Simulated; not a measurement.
# One crystal, many levels of theory: WS2/WSe2 (heterobilayer), part 2 of 2

Wanted: a ladder of band gaps for WS2/WSe2 (heterobilayer), cheapest first.

Density functionals, hybrids and G0W0, plane waves, PAW. Known limits of the many-body steps: not at the basis limit; coarse mesh for a sheet; no spin-orbit coupling.

So far. Step 3 (PBE+SOC on the 9×9×1 mesh): The gap stands −0.24 eV against PBE. Step 4 (HSE06 on the 9×9×1 mesh): The gap stands +0.41 eV against PBE.

In doubt: masses and optical values from hybrid runs of this build are listed as unsure (step 6), which bears on the screening that GW takes from such a start.

### Step 5. G0W0@PBE, 9×9×1 mesh, 733 empty bands, screening to 90 eV

G0W0 replaces the xc potential by the self-energy, built once from these orbitals. Only a window of levels is corrected, while the sums run over the empty bands that the input names.

This step: G0W0 on PBE, plane waves, PAW.

File input.yaml:

```yaml
crystal:
  lattice:
    - [3.2170112276, 0.0, 0.0]
    - [-1.6085056138, 2.7860134473, 0.0]
    - [0.0, 0.0, 42.2]
  atoms:
    - { symbol: W, position: [0.3333333333, 0.6666666667, 0.4241978295] }
    - { symbol: S, position: [0.6666666667, 0.3333333333, 0.4610241516] }
    - { symbol: S, position: [0.6666666667, 0.3333333333, 0.3873417109] }
    - { symbol: W, position: [0.6666666667, 0.3333333333, 0.5721357674] }
    - { symbol: Se, position: [0.3333333333, 0.6666666667, 0.6126582891] }
    - { symbol: Se, position: [0.3333333333, 0.6666666667, 0.5316346086] }
  periodic: [true, true, false]
kpoints:
  mp_grid: { grid: [9, 9, 1] }
hamiltonian:
  xc: pbe
  pseudopotentials: { kind: paw, paw: { folder: "./paw" } }
scf:
  occupations: { method: fixed }
  convergence: { dr2_threshold: 1.0e-10 }
gw:
  n_empty_bands: 733
  ecut_chi: 90.0
  qp_bands: [v2, c2]
  qp_kpoints: band_edges
  screening: { model: contour_deformation }
```

The run is started by

```console
dft run input.yaml --threads 3 --pin off --max-ram 92160MiB --backend cuda --events-out ev --progress --plain --runs-dir out --devices 1 --max-vram 13GiB
```

Numbers of over 12 decimals in the logs are rounded to 6 here.

The program printed:

```text
GPUs: using 1 of 1 available (devices: 1).
[...]
GPU FFT provider: cuFFT
GPU libraries: cuBLAS 13.8.2, cuFFT 12.4.0, cuSOLVER 12.3.4
Crystal: 6 atoms, lattice volume = 378.223 Å³
Basis set: ecut = 420 eV, 7521 PW (Γ)
Bands: 44, of which v1, the nominal top of the filled ones, is band 36 counted from 1 (35 counted from 0)
Symmetry: 6 space group operations
[...]
k-points: 12 of 81 (time reversal used)
[...]
1    38     -2.9981   -13.7672    -4.0175   -18.2758  0.7418    -2.5010    -2.5070  root
[...]
11    35     -5.7531   -18.7374     0.3966   -18.1539  0.7429    -5.9406    -5.9400  root
    11    36     -5.0387   -18.3548     0.4523   -17.6839  0.7455    -5.2581    -5.2574  root
    11    37     -4.0599   -15.7758    -3.4820   -19.7055  0.7423    -3.6083    -3.6122  root
    11    38     -3.0597   -15.7499    -3.7944   -19.9659  0.7396    -2.6344    -2.6381  root
[key lines of the parts left out:]
SCF converged after 17 iterations
Free energy (F): -33518.147569 eV
Fermi energy:    -5.038652 eV
```

Wall time 2.3 min (1 × NVIDIA H100 80GB HBM3 (shared by 6 runs) with 3 threads of AMD EPYC 7R13 (Zen 3), shared host); peak memory 3.8 GiB.

This step gave:

| Item | Value |
| --- | --- |
| bands summed | 769 |
| plane waves in the screening matrix | 791 |
| G0W0 gap on the mesh | 1.645 eV |
| k of the valence top | 0.3333, 0.3333, 0 |
| k of the conduction bottom | 0.3333, 0.3333, 0 |
| starting gap on the mesh | 0.9788 eV |
| least direct G0W0 gap on the computed points | 1.645 eV |

The gap on the mesh goes from 0.98 eV to 1.65 eV, a correction of +0.67 eV. Between the two edge states, bare exchange in place of the xc potential would open the gap by 4.60 eV, and correlation takes back 3.93 eV.

### Step 6. G0W0@HSE06, 9×9×1 mesh, 340 empty bands, screening to 54 eV

The same correction from a different start measures what one shot leaves open. Bands and cutoff are not those of the step before, so part of the change comes from them.

This step: G0W0 on HSE06, plane waves, PAW.

input.yaml, as its differences from that of step 5:

```diff
@@ -16,3 +16,3 @@
 hamiltonian:
-  xc: pbe
+  xc: hse06
   pseudopotentials: { kind: paw, paw: { folder: "./paw" } }
@@ -20,6 +20,5 @@
   occupations: { method: fixed }
-  convergence: { dr2_threshold: 1.0e-10 }
 gw:
-  n_empty_bands: 733
-  ecut_chi: 90.0
+  n_empty_bands: 340
+  ecut_chi: 54
   qp_bands: [v2, c2]
```

The program printed:

```text
GPUs: using 1 of 1 available (devices: 1).
[...]
GPU FFT provider: cuFFT
GPU libraries: cuBLAS 13.8.2, cuFFT 12.4.0, cuSOLVER 12.3.4
Crystal: 6 atoms, lattice volume = 378.223 Å³
Basis set: ecut = 420 eV, 7521 PW (Γ)
Bands: 44, of which v1, the nominal top of the filled ones, is band 36 counted from 1 (35 counted from 0)
Symmetry: 6 space group operations
[...]
k-points: 12 of 81 (time reversal used)
[...]
1    37     -2.8183   -13.2111    -3.4689   -17.2120  0.7690    -2.2809    -2.2863  root
     1    38     -2.7188   -13.4942    -3.7317   -17.7869  0.7758    -2.1523    -2.1578  root
[...]
11    35     -6.1691   -18.5959     0.5750   -18.2550  0.7751    -5.9356    -5.9350  root
    11    36     -5.4108   -18.2360     0.6482   -17.8109  0.7762    -5.1882    -5.1876  root
    11    37     -4.0247   -15.6364    -3.0812   -19.3453  0.7748    -3.3914    -3.3970  root
    11    38     -2.9094   -15.5712    -3.3867   -19.5223  0.7717    -2.3400    -2.3449  root
[key lines of the parts left out:]
Free energy (F): -33524.030573 eV
Fermi energy:    -5.410751 eV
```

Run time: 3 min. Hardware: 1 × NVIDIA H100 80GB HBM3 (shared by 6 runs) with 3 threads; peak memory 3.2 GiB; 2.4 min of CPU time.

This step gave:

```
bands summed                                 : 376
plane waves in the screening matrix          : 297
G0W0 gap on the mesh                         : 1.791 eV
k of the valence top                         : 0.3333, 0.3333, 0
k of the conduction bottom                   : 0.3333, 0.3333, 0
starting gap on the mesh                     : 1.386 eV
least direct G0W0 gap on the computed points : 1.791 eV
```

Against the run with 9×9×1 mesh, 733 empty bands, screening to 90 eV on PBE, the gap moves by +0.15 eV, while the start moved by +0.41 eV.

### Step 7. All levels together

Times are wall times on 1 × NVIDIA H100 80GB HBM3 (shared by 6 runs) with 3 threads of AMD EPYC 7R13 (Zen 3), shared host. The host was busy with other work, so they are no guide to cost. G0W0 rows are gaps on the mesh, lowered by the amount that the mesh misses the start's edges, a rough step that assumes the same correction there, and left as they are where G0W0 moved an edge. Each GW time includes its own self-consistent start, and the row with a band path holds that path's cost.

```csv
level,mesh,"empty bands, cutoff",gap (eV),least direct gap (eV),time
PBE,9×9×1,-,0.98,0.98,16 s
PBE+SOC,9×9×1,-,0.74,0.74,22 s
HSE06,9×9×1,-,1.39,1.39,87 s
G0W0@PBE,9×9×1,"733, 90 eV",1.65,-,2.3 min
G0W0@HSE06,9×9×1,"340, 54 eV",1.79,-,3 min
```

### Step 8. Results

```
PBE              : 0.98 eV
PBE+SOC          : 0.74 eV
HSE06            : 1.39 eV
G0W0@PBE         : 1.65 eV (769 bands)
G0W0@HSE06       : 1.79 eV (376 bands)
how G0W0 is read : gap on the mesh, lowered by the amount that the mesh misses the start's edges, a rough step that assumes the same correction there
known limits     : not at the basis limit; coarse mesh for a sheet; no spin-orbit coupling
```

In words: No functional comes within 0.25 eV of G0W0@PBE. Of the functionals, HSE06 lies nearest G0W0@PBE (−0.26 eV). The G0W0 values span 0.15 eV over their starting points, which themselves span 0.41 eV; the highest and lowest are at different counts of bands, so the spread is not like for like. Spin-orbit coupling changes the PBE gap by −0.24 eV; only rows marked SOC hold it. The G0W0 rows differ in bands and cutoff, so their differences hold a basis part of either sign. Bands and cutoff are finite, so the gap is not at the basis limit. The miss can reach some tenths of an eV and take either sign; the mesh is an error of its own. The mesh in the plane is coarse for a sheet; gap and any exciton binding can still move on denser ones.

[Paths, hosts, dates, memory and timing lines, banners, echoed tables and standing remarks are left out of the program output.]

[Logs are printed without paths, hosts, clocks, repeated set-up lines and the standing remarks that a program may print on its own settings, such as how far it seeks lower states.]

[Runs of the session that timed out or met a known fault of the program may be left out.]

[Cells called generated may have been cut or substituted from an entry of the Crystallography Open Database or the Materials Project.]

[Hosts, paths, dates, database ids (printed as entryN), source tags and the programs' standing remarks are cut or masked in the printed files.]
